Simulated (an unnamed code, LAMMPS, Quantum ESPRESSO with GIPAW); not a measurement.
# From local structure to NMR parameters in Si5Ba3Li6O16

The model is a silicate glass of 30 atoms, Si5Ba3Li6O16, relaxed by DFT.

```xyz
30
Lattice="7.2172 0.0000 0.0000 0.0000 7.2172 0.0000 0.0000 0.0000 7.2172" Properties=species:S:1:pos:R:3 pbc="T T T"
Si    1.4299    2.4846    2.2686
Si    0.3227    5.2141    2.2366
Si    0.0952    5.8873    6.3626
Si    5.3225    0.1476    3.1671
Si    3.4570    3.1926    7.0079
Ba    4.7695    3.3441    3.2266
Ba    6.5745    1.9305    7.1338
Ba    2.9868    6.8453    0.8701
Li    5.1122    4.8994    6.3064
Li    2.6517    5.8451    4.6930
Li    0.6444    0.1728    3.8068
Li    2.6770    1.1305    4.8669
Li    4.8733    0.4143    5.4833
Li    1.4173    3.9335    4.7267
O     1.2554    6.8786    5.7285
O     2.2219    2.5417    3.6675
O     3.1374    4.3309    5.8641
O     0.6692    5.5707    0.6920
O     1.5602    5.5773    3.1750
O     0.1026    3.5488    2.3054
O     7.0266    4.4440    5.6463
O     4.7675    3.7499    0.5877
O     5.8616    6.6028    6.5955
O     3.7255    1.7217    6.3273
O     4.9281    1.0206    1.8660
O     3.9759    6.9054    3.9807
O     0.9266    1.0100    1.8981
O     6.1742    1.0744    4.2069
O     6.1301    5.9149    2.7577
O     2.2651    3.0471    0.9487
```

Atoms are numbered through the whole cell, in this order.

```csv
atom,surroundings,further,mean bond (Å),bridge angle (°)
Si1,Q2,next 2 Si,1.643,141
Si2,Q3,next 3 Si,1.639,138
Si3,Q1,next 1 Si,1.651,148
Si4,Q1,next 1 Si,1.649,147
Si5,Q1,next 1 Si,1.647,160
Ba6,Ba[8],-,2.905,-
Ba7,Ba[10],-,2.928,-
Ba8,Ba[9],-,2.950,-
Li9,Li[4],-,1.995,-
Li10,Li[4],-,1.931,-
Li11,Li[5],-,2.154,-
Li12,Li[4],-,2.038,-
Li13,Li[4],-,1.894,-
Li14,Li[4],-,2.053,-
```

Q: Estimate the NMR parameters of these atoms (PBEsol; GIPAW shieldings, PAW field gradients).

σ_iso holds no macroscopic shape term. C_Q is for 137Ba and 7Li.

```csv
atom,σ_iso (ppm),span (ppm),C_Q (MHz),η_Q
Si1,397.4,113.9,-,-
Si2,410.5,85.9,-,-
Si3,393.5,93.6,-,-
Si4,392.5,72.1,-,-
Si5,399.1,70.3,-,-
Ba6,5073,353,-49.8,0.46
Ba7,5036,298,-54.3,0.55
Ba8,5087,269,-112.0,0.27
Li9,78.19,10.6,0.141,0.40
Li10,78.61,6.2,-0.202,0.40
Li11,79.38,7.6,-0.383,0.12
Li12,78.45,7.3,0.157,0.93
Li13,77.01,8.9,0.165,0.63
Li14,78.86,12.7,0.331,0.57
```

The 7Li shift (read from the shieldings) falls as the mean bond lengthens (correlation -0.83 over 6 atoms). The mean 29Si shift (read from the shieldings) doesn't fall clearly at every step from Q1 to Q3 here (-2.4 and -13.1 ppm per bridge), as the usual order would have it; the classes hold few atoms. A cell this small, quenched at 20 K/ps, samples local units but gives no reliable shares of them. Strain and the lack of motion tend to raise the couplings of tetrahedral and modifier sites above measured ones. The cell's shape was held, which leaves principal stresses that differ by up to 6.8 GPa. The cell is left under a pressure of -1.1 GPa by the relaxation at fixed volume, which shifts bonds, angles and the values that follow them. Spin-orbit coupling is missing, which matters for the heavy atoms and their light neighbours. The response used a single k-point, (¼, ¼, ¼). In tests on three oxide cells of about 25 atoms that left errors of 1 to 3.5 ppm on Si and Al, under 1 ppm on B, Li and H and 5 to 12 ppm on O (r.m.s., against a shifted 2×2×2 mesh); other nuclei were not tested. Spans missed by up to 10 ppm on Si and Al and by tens of ppm on O, so none are given for anions.

Source: calculation with the unnamed code and Quantum ESPRESSO with GIPAW.

Wall times in the study that this comes from, which may hold more runs than are used here (PBEsol, Ba3Li6Si5O16, 30 atoms), on shared hosts:

| program | run | k-mesh | cutoff | hardware | wall time |
| --- | --- | --- | --- | --- | --- |
| unnamed code | SCF and fields at the nuclei | 2×2×2 | 420 eV | 2 threads of Intel Xeon at 2.30GHz | 12 s |

Each time is that of one step. Some steps read the files of earlier runs, which need not all be listed here.

[Logs are printed without paths, hosts, clocks, repeated set-up lines and the standing remarks that a program may print on its own settings, such as how far it seeks lower states.]

[Hosts, paths, dates, database ids (printed as entryN), source tags and the programs' standing remarks are cut or masked in the printed files.]

[Where a shifted k mesh is named, it is that of the shielding runs; field gradients and relaxations by the unnamed code can have run on the unshifted mesh.]

[This study's Quantum ESPRESSO runs used a patched development version (8.0dev).]
